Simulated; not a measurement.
# Simulated STM of Au(311), part 2 of 3

Aim: Tersoff-Hamann images and vacuum spectra of Au(311).

Plane-wave DFT, PBE, built-in PAW (the session's first sound run).

So far, work function, upper face (eV): step 2 (relaxing the slab) 4.99.

## Step 3: Images and spectra

This step: plane-wave DFT, PBE, built-in PAW; Tersoff-Hamann images.

In the Tersoff-Hamann model the current follows the density of the states between the Fermi level and the bias, at the tip's place. That density is a faint tail, so the mesh is dense, empty bands are added and converged tightly, and narrow windows give the spectrum.

input.yaml reads:

```yaml
crystal:
  lattice:
    - [2.88499567, -1.5e-09, 0.0]
    - [-1.4424978325, 4.7842240808, 0.0]
    - [0.0, 0.0, 25.6111640011]
  atoms:
    - { symbol: Au, position: [0.81818182, 0.63636364, 0.3318865163] }
    - { symbol: Au, position: [0.09090909, 0.18181818, 0.3799189402] }
    - { symbol: Au, position: [0.3649942345, 0.7319530672, 0.43071471] }
    - { symbol: Au, position: [0.6349783529, 0.2719476705, 0.4820146253] }
    - { symbol: Au, position: [0.9037976347, 0.8089101665, 0.5318309423] }
    - { symbol: Au, position: [0.1734290693, 0.3487920279, 0.5817850625] }
    - { symbol: Au, position: [0.4525769976, 0.9078884943, 0.6366577085] }
    - { symbol: Au, position: [0.7238676442, 0.4523976788, 0.6785344672] }
kpoints:
  mp_grid: { grid: [22, 12, 1] }
hamiltonian:
  xc: pbe
scf:
  occupations: { method: fermi_dirac, width: 0.05 }
  convergence: { dr2_threshold: 1.0e-09 }
  n_extra_bands: 18
efield:
  axis: 3
  dipole_correction: true
  ramp_position: 0.97
  ramp_width: 0.06
output:
  band_densities:
    - { e_range: [-0.3, 0] }
    - { e_range: [-1.0, 0] }
    - { e_range: [-2.0, 0] }
    - { e_range: [0, 0.3] }
    - { e_range: [0, 1.0] }
    - { e_range: [0, 2.0] }
    - { e_range: [-2.0, -1.8] }
    - { e_range: [-1.8, -1.6] }
    - { e_range: [-1.6, -1.4] }
    - { e_range: [-1.4, -1.2] }
    - { e_range: [-1.2, -1.0] }
    - { e_range: [-1.0, -0.8] }
    - { e_range: [-0.8, -0.6] }
    - { e_range: [-0.6, -0.4] }
    - { e_range: [-0.4, -0.2] }
    - { e_range: [-0.2, 0.0] }
    - { e_range: [0.0, 0.2] }
    - { e_range: [0.2, 0.4] }
    - { e_range: [0.4, 0.6] }
    - { e_range: [0.6, 0.8] }
    - { e_range: [0.8, 1.0] }
    - { e_range: [1.0, 1.2] }
    - { e_range: [1.2, 1.4] }
    - { e_range: [1.4, 1.6] }
    - { e_range: [1.6, 1.8] }
    - { e_range: [1.8, 2.0] }
  band_residual_tolerance: 0.0001
  dos: { projected: true, e_range: [-5, 4] }
  write_potential: true
  write_density: true
  volumetric_format: npy
```

Launch:

```sh
dft run input.yaml --threads 4 --pin off --max-ram 6144MiB --backend cpu --events-out ev --progress --plain --runs-dir out
```

Numbers of over 12 decimals in the logs are rounded to 6 here.

Log:

```text
[...]
Crystal: 8 atoms, lattice volume = 353.497 Å³
Basis set: ecut = 420 eV, 6911 PW (Γ)
Bands: 94, of which v1, the nominal top of the filled ones, is band 76 counted from 1 (75 counted from 0)
Symmetry: 1 space group operations
[...]
k-points: 134 of 264 (time reversal used)
[...]
SCF iter   1: F=—  HF=-105193.122701 eV  |F-HF|=—  |Δ(HF+E_count)|=         —  Δρ=2.81e-3  dr2=4.72e-1  ethr=1.77e-3  p=0.001 e·Å  D=4.61e-4 V/Å  ΔV_dip=-0.01 eV  dr2_dipole=9.62e-5  V_vac-E_F(+/−)=4.60/4.61 eV  ⟨swp⟩=6.9  Hψ=52209  notcnv=0  defer=666
[...]
SCF iter   9: F=-105193.103956 eV  HF=-105193.103956 eV  |F-HF|=2.04e-9  |Δ(HF+E_count)|=   2.94e-9  Δρ=4.75e-7  dr2=8.15e-10  ethr=1.00e-12  p=0.000 e·Å  D=7.60e-5 V/Å  ΔV_dip=-0.00 eV  dr2_dipole=3.66e-12  V_vac-E_F(+/−)=5.01/5.01 eV  ⟨swp⟩=19.6  Hψ=68314  notcnv=0
SCF 1 converged in 9 iterations: F = -105193.103956 eV  dr2 = 8.15e-10
[...]
WARN: The output density's exchange-correlation potential varies sharply where the density is thin. Do not read a vacuum level from v_tot or v_xc, or from such a field of the output density. On a cell that repeats whose density bears no net charge and no dipole along the vacuum's axis use v_es (v_loc + v_h of the components); under efield.dipole_correction with no amplitude use v_es + v_field, which holds any externa [...]
SCF converged after 9 iterations
Free energy (F): -105193.103956 eV
[...]
Internal energy: -105193.083482 eV  (E = F + TS)
E sigma→0 (E₀):  -105193.093719 eV
Entropy (-TS):   -0.020474 eV (-2.559 meV/atom)
Fermi energy:    4.800267 eV
Dipole field:    D = 0.000078 V/Å  (p = 0.000152 e·Å, saw-weighted, corrected)
Work function:   Φ+ = 5.0067 eV   Φ− = 5.0087 eV
[...]
--- Band table (eV; the first three rows and the last of 134) ---
  k-point 0: bands = [... 72 lower, 2.9590, 3.0181, 3.0666, 3.4145, 4.9019, 5.2790, 6.6237, 7.1231, ... 14 higher]
  k-point 1: bands = [... 72 lower, 2.9551, 3.0356, 3.0773, 3.4171, 4.6040, 5.1249, 6.0971, 7.1257, ... 14 higher]
  k-point 2: bands = [... 72 lower, 2.9524, 3.0831, 3.1046, 3.4219, 3.8508, 5.0803, 5.3277, 6.7265, ... 14 higher]
  k-point 133: bands = [... 72 lower, 4.6995, 5.0412, 5.2696, 5.7297, 6.5544, 6.8946, 7.4052, 7.9084, ... 14 higher]
--- Band densities, each state counted as filled ---
  window                                       electrons  max residual (eV)  cut levels
  e_range: [-0.3, 0]                            0.621212             4.1e-6           0
  e_range: [-1, 0]                              2.348485             4.1e-6           0
  e_range: [-2, 0]                             11.810606             4.1e-6           0
  e_range: [0, 0.3]                             0.643939             1.7e-5           0
  e_range: [0, 1]                               2.590909             3.3e-5           0
  e_range: [0, 2]                               5.204545             3.4e-5           0
  e_range: [-2, -1.8]                           4.325758             2.6e-6           0
  e_range: [-1.8, -1.6]                         2.924242             2.3e-6           0
  e_range: [-1.6, -1.4]                         1.022727             3.0e-6           0
  e_range: [-1.4, -1.2]                         0.659091             2.8e-6           0
  e_range: [-1.2, -1]                           0.530303             2.1e-6           0
  e_range: [-1, -0.8]                           0.500000             2.0e-6           0
  e_range: [-0.8, -0.6]                         0.515152             2.6e-6           0
  e_range: [-0.6, -0.4]                         0.333333             2.9e-6           0
  e_range: [-0.4, -0.2]                         0.545455             3.0e-6           0
  e_range: [-0.2, 0]                            0.454545             4.1e-6           0
  e_range: [0, 0.2]                             0.462121             1.7e-5           0
  e_range: [0.2, 0.4]                           0.424242             2.3e-5           0
  e_range: [0.4, 0.6]                           0.719697             3.3e-5           0
  e_range: [0.6, 0.8]                           0.469697             3.2e-5           0
  e_range: [0.8, 1]                             0.515152             3.2e-5           0
  e_range: [1, 1.2]                             0.515152             3.4e-5           0
  e_range: [1.2, 1.4]                           0.507576             2.9e-5           0
  e_range: [1.4, 1.6]                           0.469697             3.1e-5           0
  e_range: [1.6, 1.8]                           0.560606             1.7e-5           0
  e_range: [1.8, 2]                             0.560606             2.8e-5           0
```

The job ended after 3.6 min (4 threads of Arm Neoverse V1, shared host; peak memory 4.1 GiB).

Numbers from this step:

- energy at zero smearing: -105193.0937 eV
- work function, upper face: 5.007 eV
- dipole along the normal: 1.52e-4 e·Å
- decay constant at -0.3 V: 1.285 Å⁻¹
- decay constant at -1 V: 1.290 Å⁻¹
- decay constant at -2 V: 1.321 Å⁻¹
- decay constant at +0.3 V: 1.180 Å⁻¹
- decay constant at +1 V: 1.112 Å⁻¹
- decay constant at +2 V: 1.092 Å⁻¹

Tip height over the top atom over a1 and a2. Constant current at the density 2.827e-04 e/Å^3, sample bias +1 V.

Values in Å, 12 rows by 16 columns, each cell a mean:
```
2.64 2.64 2.64 2.64 2.64 2.64 2.64 2.64 2.64 2.64 2.64 2.64 2.64 2.65 2.65 2.65
2.77 2.76 2.75 2.75 2.74 2.74 2.73 2.73 2.74 2.74 2.75 2.75 2.76 2.76 2.77 2.77
2.94 2.93 2.92 2.91 2.90 2.90 2.89 2.90 2.90 2.91 2.92 2.93 2.94 2.94 2.95 2.94
3.05 3.04 3.03 3.02 3.01 3.01 3.01 3.02 3.03 3.04 3.05 3.06 3.06 3.07 3.07 3.06
3.15 3.14 3.13 3.12 3.11 3.11 3.12 3.13 3.14 3.15 3.16 3.17 3.17 3.17 3.17 3.16
3.19 3.18 3.17 3.16 3.16 3.16 3.17 3.17 3.19 3.20 3.21 3.21 3.21 3.21 3.21 3.20
3.18 3.17 3.16 3.15 3.16 3.16 3.17 3.18 3.19 3.20 3.21 3.21 3.21 3.21 3.20 3.19
3.13 3.12 3.11 3.11 3.11 3.12 3.13 3.15 3.16 3.16 3.17 3.17 3.17 3.16 3.15 3.14
3.01 3.00 3.00 3.00 3.01 3.02 3.04 3.05 3.06 3.06 3.06 3.06 3.06 3.05 3.03 3.02
2.88 2.88 2.88 2.88 2.90 2.91 2.92 2.93 2.94 2.94 2.94 2.94 2.93 2.92 2.90 2.89
2.71 2.71 2.71 2.72 2.73 2.74 2.75 2.76 2.76 2.76 2.76 2.75 2.74 2.73 2.72 2.71
2.61 2.62 2.62 2.63 2.63 2.64 2.65 2.65 2.65 2.65 2.65 2.64 2.64 2.63 2.62 2.62
```
Columns: a1 from 0 to 0.95; rows upwards: a2 from 0 to 0.944.

Tip height over the top atom over a1 and a2. Constant current at the density 1.026e-05 e/Å^3, sample bias +1 V.

Ten even steps from '0' (4.34 Å) to '9' (4.62 Å):
```
00000000000000000000
11111110000011111111
22222222222222222222
44444444444444444444
66555555555555666666
77777777777777777777
88888888888888888888
99999999999999999999
99999999999999999999
99999999999999999999
99999999999999999999
88888888888888888888
66666667777777777776
55555555555555555555
33333333333333333333
11112222222222222221
00000000000000000000
00000000000000000000
```
Columns: a1 from 0 to 0.95; rows upwards: a2 from 0 to 0.944.

Tip height over the top atom over a1 and a2. Constant current at the density 6.374e-04 e/Å^3, sample bias +2 V.

Ten even steps from '0' (2.53 Å) to '9' (3.25 Å):
```
00000000000000000000
11000000000000001111
22222222222222222222
44443333333344444444
65555555555555666666
77776666666777777777
88887777788888888888
98888888888999999999
99999999999999999999
99999999999999999999
99888899999999999999
88888888889999999988
77777777888888888877
66666666677777776666
44444555555555555554
33333333334443333333
11111112222222211111
00000000000000000000
```
Columns: a1 from 0 to 0.95; rows upwards: a2 from 0 to 0.944.

Tip height over the top atom over a1 and a2. Constant current at the density 1.983e-04 e/Å^3, sample bias -2 V.

Ten even steps from '_' (2.62 Å) to '@' (3.22 Å):
```
________________________________________
..........__________________............
--::::::::::::::....::::::::::::::------
========----------------================
****++++++++++++++++++++++**************
######****************##################
%%%%%%################%%%%%%%%%%%%%%%%%%
@@%%%%%%%%%%%%%%%%%%%%@@@@@@@@@@@@@@@@@@
@@@@%%%%%%%%%%%%%%@@@@@@@@@@@@@@@@@@@@@@
@@@@%%%%%%%%%%%%@@@@@@@@@@@@@@@@@@@@@@@@
%%%%%%%%%%%%%%%%%%@@@@@@@@@@@@@@@@@@@@@@
%%############%%%%%%%%%%%%@@@@%%%%%%%%%%
************############%%%%############
++++++++++++++**********************++++
==----============++++++++++++==========
::::::::::::::------------------::::::::
______................................__
________________________________________
```
Columns: a1 from 0 to 0.95; rows upwards: a2 from 0 to 0.944.

Density over a1 and a2. Constant height 4.5 Å over the top atom, sample bias +1 V.

Ten even steps from '0' (0.73 × 1e-5 e/Å³) to '9' (1.35 × 1e-5 e/Å³):
```
00000000000000000000
00000000000000000000
11111111111111111111
33333333333333333333
44444444444444445555
66666666666666666666
88777777777888888888
99888888889999999999
99999999999999999999
99999999999999999999
88888888889999999988
77777777777777777777
55555556666666666666
44444444444444444444
22222222222222222222
11111111111111111111
00000000000000000000
00000000000000000000
```
Columns: a1 from 0 to 0.95; rows upwards: a2 from 0 to 0.944.

Table of local density of states 4 A over the top atom by energy, zero at the Fermi level; values in e/(Å³ eV):

```
energy (eV)  mean over the cell  over Au (atom 8)
      -1.90              7.5e-6            1.4e-5
      -1.70              3.9e-6            6.2e-6
      -1.50              2.6e-6            4.1e-6
      -1.30              1.3e-5            1.9e-5
      -1.10              8.0e-6            1.2e-5
      -0.90              9.2e-6            1.4e-5
      -0.70              6.6e-6            1.0e-5
      -0.50              5.2e-6            7.9e-6
      -0.30              8.1e-6            1.2e-5
      -0.10              8.1e-6            1.2e-5
       0.10              1.3e-5            1.8e-5
       0.30              2.4e-5            3.4e-5
       0.50              5.0e-5            7.0e-5
       0.70              3.0e-5            4.2e-5
       0.90              4.0e-5            5.7e-5
       1.10              3.2e-5            4.4e-5
       1.30              4.7e-5            7.4e-5
       1.50              4.5e-5            7.2e-5
       1.70              4.2e-5            6.9e-5
       1.90              4.7e-5            7.5e-5
```

States from 0 to 0.3 eV. Table of planar mean of the window's density by height over the top atom:

```
height over the top atom (Å)  planar mean of the window's density (e/Å³)
                        1.50                                     0.00105
                        1.75                                      6.4e-4
                        2.00                                      3.8e-4
                        2.25                                      2.2e-4
                        2.50                                      1.3e-4
                        2.75                                      7.2e-5
                        3.00                                      4.1e-5
                        3.25                                      2.3e-5
                        3.50                                      1.3e-5
                        3.75                                      7.1e-6
                        4.00                                      3.9e-6
                        4.25                                      2.2e-6
                        4.50                                      1.2e-6
                        4.75                                      6.6e-7
                        5.00                                      3.6e-7
                        5.25                                      2.0e-7
                        5.50                                      1.1e-7
                        5.75                                      6.2e-8
                        6.00                                      3.5e-8
                        6.25                                      1.9e-8
                        6.50                                      1.1e-8
                        6.75                                      6.1e-9
```

Projected DOS per atom over height of the atomic layer and energy from the Fermi level. Layers: Au Au Au Au Au Au Au Au from below.

Ten even steps from '_' (0.11 states/eV) to '@' (3.57 states/eV), each cell a mean:
```
________________
________________
________________
________________
________________
________________
________________
________________
________________
________________
________________
________________
________________
--::........----
@@************%%
@@##==++++==##@@
%%++++++++++**##
%%**++==++++****
##++==++++==**##
##****##********
**##******++**++
--**++********++
```
Columns: height of the atomic layer (Å) from 8.5 to 17.4 (not evenly spaced); rows upwards: energy from the Fermi level (eV) from -4.97 to 3.92.

Band density in the ca plane at fractional y = 0.182, with atoms of Au within 0.2 Å of it.

Ten steps, logarithmic in the rise over the least value, from '0' (0.00 × 1e-2 Å⁻³) to '9' (2.49 × 1e-2 Å⁻³), each cell a mean:
```
01223456888644556654455665554454432110000000
01123455676545567765445555555555443210000000
01123445555545688875444555555555543210000000
01123455555545688875444455555555543210000000
01123456676545567765445555555555543210000000
01223456788644556654455565544555432110000000
01224566899644555544456666544444432100000000
01224566899644555544456776544444432100000000
```
Columns run along c (16.0 Å, from fractional 0.25 to 0.87 of the cell), rows up along a (2.9 Å). Atoms in or near the plane, at fractional coordinates: Au at (0.38, 0.09).

Band density in the ca plane at fractional y = 0.182, with atoms of Au within 0.2 Å of it.

Ten steps, logarithmic in the rise over the least value, from '0' (0.00 × 1e-2 Å⁻³) to '9' (9.68 × 1e-2 Å⁻³), each cell a mean:
```
01123456888644556654455665444444432110000000
01123445676544577765444554444455543210000000
01123345555445688875444444454555543210000000
01123345555445688875444444454555543210000000
01123445676544577765444554444455543210000000
01123456888644556654455665444444432110000000
01123456899633445444456776444444432110000000
01123456899633445444456776444444432110000000
```
Columns run along c (16.0 Å, from fractional 0.25 to 0.87 of the cell), rows up along a (2.9 Å). Atoms in or near the plane, at fractional coordinates: Au at (0.38, 0.09).

Band density in the ca plane at fractional y = 0.182, with atoms of Au within 0.2 Å of it.

Ten steps, logarithmic in the rise over the least value, from '0' (0.00 Å⁻³) to '9' (0.60 Å⁻³), each cell a mean:
```
00011246898632345543234554322233221000000000
00011234676423567764223333232233321100000000
00011123343323688874222222333344432100000000
00011123343223688874222222333344432100000000
00011234676423567764223333332333321100000000
00011246898632345543234554322233221000000000
00011246899732223322245776322222211000000000
00011246899732223322245776322222211000000000
```
Columns run along c (16.0 Å, from fractional 0.25 to 0.87 of the cell), rows up along a (2.9 Å). Atoms in or near the plane, at fractional coordinates: Au at (0.38, 0.09).

By hand: a state at energy E under a flat barrier decays with κ = 0.512 √(barrier in eV) Å⁻¹. For the window at +0.3 V the mean barrier is 5.01 − (+0.15) = 4.86 eV, so κ = 1.13 Å⁻¹ for states at the zone centre; the fit gives 1.18 Å⁻¹. It is larger, as for states with momentum along the surface, which decay faster.

Over the biases and setpoints the corrugation runs from 0.28 to 0.73 Å.

(Part 2 of 3 ends here.)

[Logs are printed without paths, hosts, clocks, repeated set-up lines and the standing remarks that a program may print on its own settings, such as how far it seeks lower states.]

[Hosts, paths, dates, database ids (printed as entryN), source tags and the programs' standing remarks are cut or masked in the printed files.]
